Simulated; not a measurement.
# KRbNaCl3: complex band structure

Aim: relax a made-up compound, KRbNaCl3, and see how good a tunnel barrier it would be. It is built by putting Rb for part of the K in the K2NaCl3 structure of space group P-3m1, with the volume rescaled by atomic radii. The parent structure comes from the Materials Project.

Calculated with an electronic-structure code; r2SCAN DFT, plane waves, PAW files, in the first sound run; inputs show where later runs differ.

Report form: the programs' logs are mostly left out.

The structure was built from a prototype and need not be the compound's stable phase.

## Step 1: The structure

The structure is trigonal, space group P3m1 (No. 156). The conventional cell has a = 4.331 Å, b = 4.331 Å, c = 10.712 Å, α = 90.00°, β = 90.00°, γ = 120.00°. Nearest to K lie 6 Cl at 3.14 to 3.15 Å. Nearest to Rb lie 6 Cl at 3.14 to 3.15 Å. Na has 6 Cl at 2.93 Å nearest. Nearest to Cl lie 3 Na at 2.93 Å and 3 Rb at 3.14 Å. Nearest to Cl lie 3 Na at 2.93 Å and 3 K at 3.14 Å. Nearest to Cl lie 3 K at 3.15 Å and 3 Rb at 3.15 Å. It derives from K2NaCl3. Rb for part of the K in the K2NaCl3 structure of space group P-3m1. Farther neighbours and most contacts between anions are not listed.

## Step 2: Relaxing the new crystal

The substituted atoms don't fit the parent's cell, so cell and atoms relax together. A small smearing keeps the run stable in case the gap closes on the way.

Contents of input.yaml:

```yaml
crystal:
  lattice:
    - [4.3309613487, 0.0, 0.0]
    - [-2.1654806744, 3.7507225508, 0.0]
    - [0.0, 0.0, 10.711622374]
  atoms:
    - { symbol: K, position: [0.3333333333, 0.6666666667, 0.67902339] }
    - { symbol: Rb, position: [0.6666666667, 0.3333333333, 0.32097661] }
    - { symbol: Na, position: [0.0, 0.0, 0.0] }
    - { symbol: Cl, position: [0.3333333333, 0.6666666667, 0.1429916] }
    - { symbol: Cl, position: [0.6666666667, 0.3333333333, 0.8570084] }
    - { symbol: Cl, position: [0.0, 0.0, 0.5] }
kpoints:
  mp_grid: { grid: [6, 6, 2] }
scf:
  occupations: { method: gaussian, width: 0.03 }
hamiltonian:
  xc: r2scan
output:
  forces: true
  stress: true
relax:
  f_tol: 0.02
  max_steps: 60
  cell: {}
```

The run is started by

```console
dft run input.yaml --threads 2 --pin off --max-ram 4096MiB --backend cpu --events-out ev --progress --plain --runs-dir out
```

The job ended after 33 s (2 threads of Arm Neoverse V2, shared host; peak memory 0.72 GiB).

Relaxation path:

| step | energy less that of the first step (eV) | largest force component (eV/Å) | pressure (GPa) | volume (Å³) |
| --- | --- | --- | --- | --- |
| 1 | 0.0000 | 0.3713 | 0.54 | 174.00 |
| 2 | -0.0497 | 0.0527 | -0.06 | 176.89 |
| 3 | -0.0513 | 0.0045 | -0.01 | 176.63 |
| 4 | -0.0515 | 0.0047 | 0.00 | 176.55 |
| 5 | -0.0515 | 0.0026 | 0.00 | 176.50 |
| 6* | -0.0518 | 0.0026 | 0.00 | 176.50 |

Relaxation steps marked * repeat the geometry before them on a plane-wave basis chosen anew for their cell, so energy and pressure can jump there.

The run keeps the 6 symmetry operations that it works with, so distortions that break them were not tested.

| conventional cell, symmetrised | before | after | change |
| --- | --- | --- | --- |
| a (Å) | 4.331 | 4.333 | +0.0 % |
| b (Å) | 4.331 | 4.333 | +0.0 % |
| c (Å) | 10.712 | 10.857 | +1.4 % |
| volume (Å³/atom) | 29.00 | 29.42 | +1.4 % |

The atoms that moved most (Å, as changes of fractional coordinates times the final cell):

| atom | dx | dy | dz | length |
| --- | --- | --- | --- | --- |
| Cl6 | 0.000 | 0.000 | 0.133 | 0.133 |
| Cl4 | 0.000 | 0.000 | -0.120 | 0.120 |
| Na3 | 0.000 | 0.000 | -0.065 | 0.065 |
| K1 | 0.000 | 0.000 | 0.052 | 0.052 |
| Rb2 | 0.000 | 0.000 | 0.013 | 0.013 |
| Cl5 | 0.000 | 0.000 | -0.013 | 0.013 |

The relaxed structure:

```xyz
6
Lattice="4.3326 0.0000 0.0000 -2.1663 3.7521 0.0000 0.0000 0.0000 10.8570" Properties=species:S:1:pos:R:3 pbc="T T T"
K     0.0000    2.5014    7.4243
Rb    2.1663    1.2507    3.4980
Na    0.0000    0.0000   -0.0649
Cl    0.0000    2.5014    1.4320
Cl    2.1663    1.2507    9.2920
Cl    0.0000    0.0000    5.5611
```

Numbers from this step:

```yaml
free_energy: -9572.6040 eV
fermi_energy: 3.521 eV
pressure: -0.002483 GPa
```

The largest force component on a free atom ends at 0.0026 eV/Å.

## Step 3: The bulk crystal and its band edges

The energy window and the wavevectors of the next steps follow from the band edges, so these are searched first, off the mesh as well.

Contents of input.yaml:

```yaml
crystal:
  lattice:
    - [4.3325900756, 0.0, 0.0]
    - [-2.1662950378, 3.7521330697, 0.0]
    - [0.0, 0.0, 10.8570075752]
  atoms:
    - { symbol: K, position: [0.3333333333, 0.6666666667, 0.6838261965] }
    - { symbol: Rb, position: [0.6666666667, 0.3333333333, 0.3221897614] }
    - { symbol: Na, position: [0.0, 0.0, -0.0059821951] }
    - { symbol: Cl, position: [0.3333333333, 0.6666666667, 0.1318968493] }
    - { symbol: Cl, position: [0.6666666667, 0.3333333333, 0.8558560844] }
    - { symbol: Cl, position: [0.0, 0.0, 0.5122133035] }
kpoints:
  mp_grid: { grid: [6, 6, 2] }
  band_path: { path: [VBM, CBM], npoints: 30 }
scf:
  occupations: { method: fixed }
hamiltonian:
  xc: r2scan
output:
  eigenvalues: true
  write_potential: true
  write_density: true
  volumetric_format: npy
```

Wall time 25 s (2 threads); peak memory 0.65 GiB; 49 s of CPU time.

Numbers from this step:

```
Fermi energy        : 0.7257 eV
gap on the k-mesh   : 5.591 eV
gap on path         : 5.591 eV, by band count; negative where bands overlap
direct gap on path  : 5.591 eV
edge places on path : 0, 0 1/A along the path
```

Levels at VBM (eV): -1.11, -0.92, -0.30, -0.30, -0.28, -0.28, -0.05, -0.05, 0.00, 5.59, 7.37, 7.62, 7.83.

The searched edges give 5.59 eV, as on the mesh.

## Step 4: Decaying states in the gap

This step: r2SCAN DFT, plane waves, PAW files; complex bands by layer matching along the plane's normal.

The same crystal is laid in a cell whose first two vectors span the (001) plane (indices of the standard conventional cell, whose axes can be ordered otherwise than in the bulk input). At fixed energy and wavevector in the plane the solver finds all kz, real and complex. A few wavevectors are listed, (0, 0) and (0.5, 0) in units of the plane's reciprocal vectors; the slowest state needn't be among them.

Contents of input.yaml:

```yaml
crystal:
  lattice:
    - [4.332590076, 0.0, 0.0]
    - [2.166295038, 3.75213307, 0.0]
    - [0.0, 0.0, 10.857007575]
  atoms:
    - { symbol: K, position: [0.6666666667, 0.6666666667, 0.6838261965] }
    - { symbol: Rb, position: [0.3333333333, 0.3333333333, 0.3221897614] }
    - { symbol: Na, position: [0.0, 0.0, 0.9940178049] }
    - { symbol: Cl, position: [0.6666666667, 0.6666666667, 0.1318968493] }
    - { symbol: Cl, position: [0.3333333333, 0.3333333333, 0.8558560844] }
    - { symbol: Cl, position: [0.0, 0.0, 0.5122133035] }
kpoints:
  mp_grid: { grid: [6, 6, 2] }
scf:
  occupations: { method: fixed }
hamiltonian:
  xc: r2scan
output:
  eigenvalues: true
  transmission:
    leads: [[0, 0]]
    kpoints: [[0.0, 0.0], [0.5, 0.0]]
    e_range: [-1.0, 6.59]
    de: 0.15
```

Elapsed: 31 s, on 2 threads; peak memory 0.85 GiB; 50 s of CPU time.

Numbers from this step:

- level to which the leads are filled: 2.795 eV from the Fermi level
- decay constant at the filling level, zone centre: 0.4291 Å⁻¹
- decay constant at the filling level, slowest listed point: 0.4291 Å⁻¹

K parallel (0, 0); values up to 1.5 1/Å, a degenerate pair printed once or twice; energies at which all values exceed this have no row. Table of Im kz of the slowest decaying states by energy, zero at the highest filled level on the SCF mesh:

| energy (eV) | decay 1 (Å⁻¹) | decay 2 (Å⁻¹) | decay 3 (Å⁻¹) | decay 4 (Å⁻¹) |
| --- | --- | --- | --- | --- |
| -1.000 | 0.0599 | 0.680 | 1.24 | 1.47 |
| -0.550 | 0.0425 | 0.413 | 1.22 | 1.43 |
| 0.050 | 0.105 | 0.297 | 1.19 | 1.39 |
| 0.500 | 0.292 | 0.578 | 1.16 | 1.35 |
| 0.950 | 0.364 | 0.691 | 1.14 | 1.32 |
| 1.550 | 0.412 | 0.773 | 1.10 | 1.27 |
| 2.000 | 0.428 | 0.809 | 1.07 | 1.23 |
| 2.450 | 0.432 | 0.831 | 1.04 | 1.19 |
| 3.050 | 0.422 | 0.845 | 1.00 | 1.14 |
| 3.500 | 0.403 | 0.847 | 0.971 | 1.10 |
| 3.950 | 0.373 | 0.841 | 0.937 | 1.06 |
| 4.550 | 0.315 | 0.824 | 0.888 | 1.01 |
| 5.000 | 0.247 | 0.804 | 0.849 | 0.966 |
| 5.450 | 0.125 | 0.779 | 0.806 | 0.924 |
| 6.050 | 0.736 | 0.742 | 0.864 | - |
| 6.500 | 0.687 | 0.696 | 0.817 | - |

K parallel (0.5, 0); values up to 1.5 1/Å, a degenerate pair printed once or twice; energies at which all values exceed this have no row. Table of Im kz of the slowest decaying states by energy, zero at the highest filled level on the SCF mesh:

| energy (eV) | decay 1 (Å⁻¹) | decay 2 (Å⁻¹) | decay 3 (Å⁻¹) | decay 4 (Å⁻¹) |
| --- | --- | --- | --- | --- |
| -1.00 | 0.222 | 0.627 | 1.08 | - |
| -0.70 | 0.164 | 0.210 | 0.428 | 1.07 |
| -0.25 | 0.110 | 0.120 | 0.209 | 1.05 |
| 0.05 | 0.332 | 0.456 | 0.476 | 1.03 |
| 0.20 | 0.379 | 0.521 | 0.565 | 1.02 |
| 0.50 | 0.447 | 0.608 | 0.680 | 1.01 |
| 0.80 | 0.494 | 0.668 | 0.756 | 0.991 |
| 1.25 | 0.542 | 0.733 | 0.835 | 0.966 |
| 1.70 | 0.574 | 0.782 | 0.891 | 0.939 |
| 2.00 | 0.588 | 0.811 | 0.919 | 0.921 |
| 2.30 | 0.597 | 0.839 | 0.903 | 0.943 |
| 2.75 | 0.604 | 0.867 | 0.892 | 0.971 |
| 3.20 | 0.603 | 0.841 | 0.966 | 0.991 |
| 3.50 | 0.598 | 0.821 | 1.00 | 1.05 |
| 3.80 | 0.589 | 0.800 | 1.01 | 1.03 |
| 4.25 | 0.570 | 0.769 | 0.909 | 1.01 |
| 4.70 | 0.542 | 0.737 | 0.837 | 1.01 |
| 5.00 | 0.517 | 0.715 | 0.799 | 1.01 |
| 5.30 | 0.487 | 0.693 | 0.763 | 1.01 |
| 5.75 | 0.430 | 0.658 | 0.710 | 0.992 |
| 6.20 | 0.348 | 0.621 | 0.652 | 0.972 |
| 6.50 | 0.265 | 0.594 | 0.609 | 0.956 |

At the listed wavevectors the last open channel is at -0.10 eV and the next at +5.60 eV on the grid. At +2.75 eV, the grid energy nearest the filling level (the middle of the gap on the SCF mesh), the slowest state at the listed wavevectors decays with κ = 0.429 Å⁻¹, its amplitude falling by e over 2.3 Å. Through 1 nm of this crystal that state's transmission falls by exp(−2 × 0.429 Å⁻¹ × 10 Å) = 1.9e-4.

## Step 5: Decay over the two-dimensional zone

The listed points could miss the slowest state, so one energy near mid-gap is solved on a mesh of 12×12.

input.yaml, as its differences from that of step 4:

```diff
@@ -20,6 +20,2 @@
   eigenvalues: true
-  transmission:
-    leads: [[0, 0]]
-    kpoints: [[0.0, 0.0], [0.5, 0.0]]
-    e_range: [-1.0, 6.59]
-    de: 0.15
+  transmission: { leads: [[0, 0]], kmesh: [12, 12], e_range: [2.8, 2.81], de: 0.05 }
```

The job ended after 29 s (2 threads; peak memory 0.94 GiB).

This step gave:

* least decay constant on the mesh: 0.4281 Å⁻¹

Slowest decay constant (1/Å; 0 where a channel is open) over k1 and k2. At 2.8000 eV from the Fermi level.

Ten even steps from '_' (0.428) to '@' (0.793):
```
++**%%%%**++++++####++++
**%%@@%%**++++******++++
@@%%%%@@##****++++****##
******##**++++--++++**##
++++++**++--....--++**++
==++++**++..__..++**++++
++++**++--....--++**++++
**##**++++--++++**##****
@@##****++++****##@@%%%%
**++++******++++**%%@@%%
++++++####++++++**%%%%**
==++**@@**++==++**@@**++
```
Columns: k1 (b1) from -0.5 to 0.417; rows upwards: k2 (b2) from -0.5 to 0.417.

The least value on the mesh is 0.428 Å⁻¹ at +2.80 eV. At that energy the listed points give about 0.428 Å⁻¹ by interpolation, so the mesh holds no clearly slower state.

## Step 6: Band edges at another level, cutoff 420 eV

This step: PBEsol DFT, plane waves, PAW files.

The edges again with PBEsol, at the same atoms. Against that run the cutoff is 420 eV against 500.

Contents of input.yaml:

```yaml
crystal:
  lattice:
    - [4.3325900756, 0.0, 0.0]
    - [-2.1662950378, 3.7521330697, 0.0]
    - [0.0, 0.0, 10.8570075752]
  atoms:
    - { symbol: K, position: [0.3333333333, 0.6666666667, 0.6838261965] }
    - { symbol: Rb, position: [0.6666666667, 0.3333333333, 0.3221897614] }
    - { symbol: Na, position: [0.0, 0.0, -0.0059821951] }
    - { symbol: Cl, position: [0.3333333333, 0.6666666667, 0.1318968493] }
    - { symbol: Cl, position: [0.6666666667, 0.3333333333, 0.8558560844] }
    - { symbol: Cl, position: [0.0, 0.0, 0.5122133035] }
kpoints:
  mp_grid: { grid: [6, 6, 2] }
  band_path: { path: [VBM, CBM], npoints: 30 }
scf:
  occupations: { method: fixed }
hamiltonian:
  xc: pbesol
output:
  eigenvalues: true
```

Wall time 14 s (2 threads); peak memory 0.39 GiB; 27 s of CPU time.

This step gave:

- free energy: -9402.5686 eV
- Fermi energy: 1.067 eV
- gap on the k-mesh: 4.783 eV
- gap on path: 4.783 eV, by band count; negative where bands overlap
- direct gap on path: 4.783 eV

Levels at VBM (eV): -1.14, -0.95, -0.30, -0.30, -0.27, -0.27, -0.05, -0.05, 0.00, 4.78, 6.61, 6.84, 7.14, 7.93.

The searched edges give 4.78 eV, as on the mesh.

Between step 3 and this run (PBEsol and cutoff 420 eV) the value for the gap on the k-mesh moves from 5.59 eV to 4.78 eV.

## Step 7: Complex bands at another level, cutoff 420 eV

This step: PBEsol DFT, plane waves, PAW files; complex bands by layer matching along the plane's normal.

The complex bands at that level, over its own gap, at (0, 0) and (0.5, 0).

Contents of input.yaml:

```yaml
crystal:
  lattice:
    - [4.332590076, 0.0, 0.0]
    - [2.166295038, 3.75213307, 0.0]
    - [0.0, 0.0, 10.857007575]
  atoms:
    - { symbol: K, position: [0.6666666667, 0.6666666667, 0.6838261965] }
    - { symbol: Rb, position: [0.3333333333, 0.3333333333, 0.3221897614] }
    - { symbol: Na, position: [0.0, 0.0, 0.9940178049] }
    - { symbol: Cl, position: [0.6666666667, 0.6666666667, 0.1318968493] }
    - { symbol: Cl, position: [0.3333333333, 0.3333333333, 0.8558560844] }
    - { symbol: Cl, position: [0.0, 0.0, 0.5122133035] }
kpoints:
  mp_grid: { grid: [6, 6, 2] }
scf:
  occupations: { method: fixed }
hamiltonian:
  xc: pbesol
output:
  eigenvalues: true
  transmission:
    leads: [[0, 0]]
    kpoints: [[0.0, 0.0], [0.5, 0.0]]
    e_range: [-1.0, 5.78]
    de: 0.14
```

It took 22 s on 2 threads; peak memory 0.57 GiB; 33 s of CPU time.

This step gave:

- level to which the leads are filled: 2.391 eV from the Fermi level
- decay constant at the filling level, zone centre: 0.3902 Å⁻¹
- decay constant at the filling level, slowest listed point: 0.3902 Å⁻¹

K parallel (0, 0); values up to 1.5 1/Å, a degenerate pair printed once or twice; energies at which all values exceed this have no row. Im kz of the slowest decaying states against energy, zero at the highest filled level on the SCF mesh:

| energy (eV) | decay 1 (Å⁻¹) | decay 2 (Å⁻¹) | decay 3 (Å⁻¹) | decay 4 (Å⁻¹) |
| --- | --- | --- | --- | --- |
| -1.000 | 0.0513 | 0.677 | 1.21 | 1.44 |
| -0.440 | 0.0804 | 0.275 | 1.18 | 1.39 |
| -0.020 | 0.152 | 1.16 | 1.36 | - |
| 0.540 | 0.285 | 0.580 | 1.13 | 1.31 |
| 0.960 | 0.345 | 0.681 | 1.10 | 1.27 |
| 1.520 | 0.383 | 0.756 | 1.07 | 1.23 |
| 1.940 | 0.392 | 0.789 | 1.04 | 1.19 |
| 2.500 | 0.387 | 0.814 | 1.00 | 1.14 |
| 3.060 | 0.363 | 0.822 | 0.959 | 1.08 |
| 3.480 | 0.332 | 0.820 | 0.926 | 1.04 |
| 4.040 | 0.266 | 0.807 | 0.880 | 0.991 |
| 4.460 | 0.183 | 0.789 | 0.842 | 0.950 |
| 5.020 | 0.757 | 0.786 | 0.894 | - |
| 5.440 | 0.0248 | 0.727 | 0.740 | 0.849 |

K parallel (0.5, 0); values up to 1.5 1/Å, a degenerate pair printed once or twice; energies at which all values exceed this have no row. The Im kz of the slowest decaying states by energy, zero at the highest filled level on the SCF mesh:

| energy (eV) | decay 1 (Å⁻¹) | decay 2 (Å⁻¹) | decay 3 (Å⁻¹) | decay 4 (Å⁻¹) |
| --- | --- | --- | --- | --- |
| -1.000 | 0.226 | 0.620 | 1.04 | - |
| -0.440 | 0.0430 | 0.150 | 0.301 | 1.02 |
| -0.020 | 0.295 | 0.404 | 0.410 | 0.997 |
| 0.540 | 0.440 | 0.609 | 0.678 | 0.966 |
| 0.960 | 0.497 | 0.682 | 0.773 | 0.941 |
| 1.520 | 0.543 | 0.749 | 0.853 | 0.906 |
| 1.940 | 0.563 | 0.788 | 0.878 | 0.895 |
| 2.500 | 0.575 | 0.835 | 0.840 | 0.934 |
| 3.060 | 0.572 | 0.798 | 0.902 | 0.959 |
| 3.480 | 0.562 | 0.765 | 0.971 | 1.01 |
| 4.040 | 0.535 | 0.721 | 0.955 | 0.978 |
| 4.460 | 0.505 | 0.686 | 0.834 | 0.976 |
| 5.020 | 0.445 | 0.638 | 0.747 | 0.965 |
| 5.440 | 0.380 | 0.599 | 0.687 | 0.950 |

At the listed wavevectors the last open channel is at -0.02 eV and the next at +4.88 eV on the grid. At +2.36 eV, the grid energy nearest the filling level (the middle of the gap on the SCF mesh), the slowest state at the listed wavevectors decays with κ = 0.390 Å⁻¹, its amplitude falling by e over 2.6 Å; the first such run, plane (001), gave 0.429 Å⁻¹.

## Step 8: A check of the settings: accuracy = "medium" and hamiltonian.xc = "rpbe"

This step: r2SCAN DFT, plane waves, PAW files; complex bands by layer matching along the plane's normal; changed: accuracy = "medium", hamiltonian.xc = "rpbe".

This run repeats an earlier one, its twin (the complex run, plane (001)), with two settings changed (hamiltonian.xc, accuracy; files written aside). It is meant to test how much rests on the functional and how the run responds. Where the input is shown as a difference, that is against the step before, not the twin.

input.yaml, as its differences from that of step 7:

```diff
@@ -17,3 +17,3 @@
 hamiltonian:
-  xc: pbesol
+  xc: rpbe
 output:
@@ -23,3 +23,4 @@
     kpoints: [[0.0, 0.0], [0.5, 0.0]]
-    e_range: [-1.0, 5.78]
-    de: 0.14
+    e_range: [-1.0, 6.59]
+    de: 0.15
+accuracy: medium
```

Wall time 24 s (2 threads); peak memory 0.58 GiB.

A gap read on the k-mesh alone can miss the band edges.

This step gave:

```yaml
free_energy: -9566.2954 eV
fermi_energy: 1.277 eV
gap_on_the_k_mesh: 5.285 eV
level_to_which_the_leads_are_filled: 2.642 eV from the Fermi level
decay_constant_at_the_filling_level_zone_centre: 0.4241 Å⁻¹
decay_constant_at_the_filling_level_slowest_listed_point: 0.4241 Å⁻¹
```

K parallel (0, 0); values up to 1.5 1/Å, a degenerate pair printed once or twice; energies at which all values exceed this have no row. Im kz of the slowest decaying states against energy, zero at the highest filled level on the SCF mesh:

| energy (eV) | decay 1 (Å⁻¹) | decay 2 (Å⁻¹) | decay 3 (Å⁻¹) | decay 4 (Å⁻¹) |
| --- | --- | --- | --- | --- |
| -1.00 | 0.0606 | 0.695 | 1.25 | 1.46 |
| -0.70 | 0.547 | 1.23 | 1.44 | - |
| -0.25 | 0.0669 | 1.21 | 1.41 | - |
| 0.05 | 0.107 | 0.295 | 1.19 | 1.38 |
| 0.20 | 0.203 | 0.436 | 1.18 | 1.37 |
| 0.50 | 0.295 | 0.581 | 1.16 | 1.34 |
| 0.80 | 0.348 | 0.665 | 1.15 | 1.32 |
| 1.25 | 0.394 | 0.742 | 1.12 | 1.28 |
| 1.70 | 0.418 | 0.789 | 1.09 | 1.24 |
| 2.00 | 0.426 | 0.810 | 1.07 | 1.21 |
| 2.30 | 0.427 | 0.825 | 1.05 | 1.19 |
| 2.75 | 0.421 | 0.838 | 1.02 | 1.14 |
| 3.20 | 0.403 | 0.842 | 0.989 | 1.10 |
| 3.50 | 0.386 | 0.841 | 0.966 | 1.07 |
| 3.80 | 0.363 | 0.836 | 0.943 | 1.05 |
| 4.25 | 0.317 | 0.823 | 0.906 | 1.00 |
| 4.70 | 0.248 | 0.803 | 0.866 | 0.959 |
| 5.00 | 0.178 | 0.786 | 0.838 | 0.929 |
| 5.30 | 0.767 | 0.808 | 0.899 | - |
| 5.75 | 0.732 | 0.759 | 0.851 | - |
| 6.20 | 0.691 | 0.704 | 0.800 | - |
| 6.50 | 0.659 | 0.661 | 0.764 | - |

K parallel (0.5, 0); values up to 1.5 1/Å, a degenerate pair printed once or twice; energies at which all values exceed this have no row. The Im kz of the slowest decaying states by energy, zero at the highest filled level on the SCF mesh:

| energy (eV) | decay 1 (Å⁻¹) | decay 2 (Å⁻¹) | decay 3 (Å⁻¹) | decay 4 (Å⁻¹) |
| --- | --- | --- | --- | --- |
| -1.00 | 0.204 | 0.644 | 1.07 | - |
| -0.70 | 0.127 | 0.246 | 0.453 | 1.06 |
| -0.25 | 0.101 | 0.116 | 0.238 | 1.04 |
| 0.05 | 0.331 | 0.458 | 0.469 | 1.03 |
| 0.20 | 0.379 | 0.525 | 0.561 | 1.02 |
| 0.50 | 0.448 | 0.613 | 0.678 | 1.00 |
| 0.80 | 0.496 | 0.671 | 0.754 | 0.985 |
| 1.25 | 0.544 | 0.733 | 0.832 | 0.958 |
| 1.70 | 0.575 | 0.779 | 0.886 | 0.930 |
| 2.00 | 0.589 | 0.804 | 0.910 | 0.913 |
| 2.30 | 0.598 | 0.827 | 0.890 | 0.934 |
| 2.75 | 0.604 | 0.859 | 0.959 | 1.28 |
| 3.20 | 0.601 | 0.827 | 0.898 | 0.976 |
| 3.50 | 0.595 | 0.804 | 0.937 | 0.983 |
| 3.80 | 0.585 | 0.781 | 0.988 | 1.03 |
| 4.25 | 0.563 | 0.746 | 0.989 | 1.00 |
| 4.70 | 0.532 | 0.709 | 0.916 | 0.984 |
| 5.00 | 0.504 | 0.684 | 0.849 | 0.977 |
| 5.30 | 0.471 | 0.657 | 0.799 | 0.968 |
| 5.75 | 0.404 | 0.615 | 0.732 | 0.949 |
| 6.20 | 0.303 | 0.569 | 0.664 | 0.923 |
| 6.50 | 0.168 | 0.535 | 0.613 | 0.903 |

The least decay constant is 0.424 Å⁻¹ against 0.429 Å⁻¹ in the twin: a change of -1 %, at 0.70 times the CPU time.

## Step 9: What came out

```json
{
 "band gap": "5.59 eV",
 "least decay constant at mid-gap, normal to (001)": "0.429 Å⁻¹",
 "least decay constant on a mesh, normal to (001)": "0.428 Å⁻¹",
 "least decay constant, PBEsol": "0.390 Å⁻¹"
}
```

With r2SCAN, the slowest decay at the wavevectors tried is κ = 0.429 Å⁻¹, normal to (001). Through such a film the transmission near mid-gap falls as exp(−2κd), a factor of ten every 2.7 Å. A free electron under a barrier of half the gap would need a mass of 0.25 mₑ to decay at this rate. With PBEsol the gap goes from 5.59 to 4.78 eV and the decay constant, over the first 2 listed wavevectors, from 0.429 to 0.390 Å⁻¹. The compound is made up by substitution; its stability against other phases and against distortions of the cell's symmetry was not tested. r2SCAN still narrows gaps, if less than LDA and GGA do, so real decay constants are likely larger.

[Logs are printed without paths, hosts, clocks, repeated set-up lines and the standing remarks that a program may print on its own settings, such as how far it seeks lower states.]

[Hosts, paths, dates, database ids (printed as entryN), source tags and the programs' standing remarks are cut or masked in the printed files.]

[New means built here by substitution; the compound itself may be known and measured.]
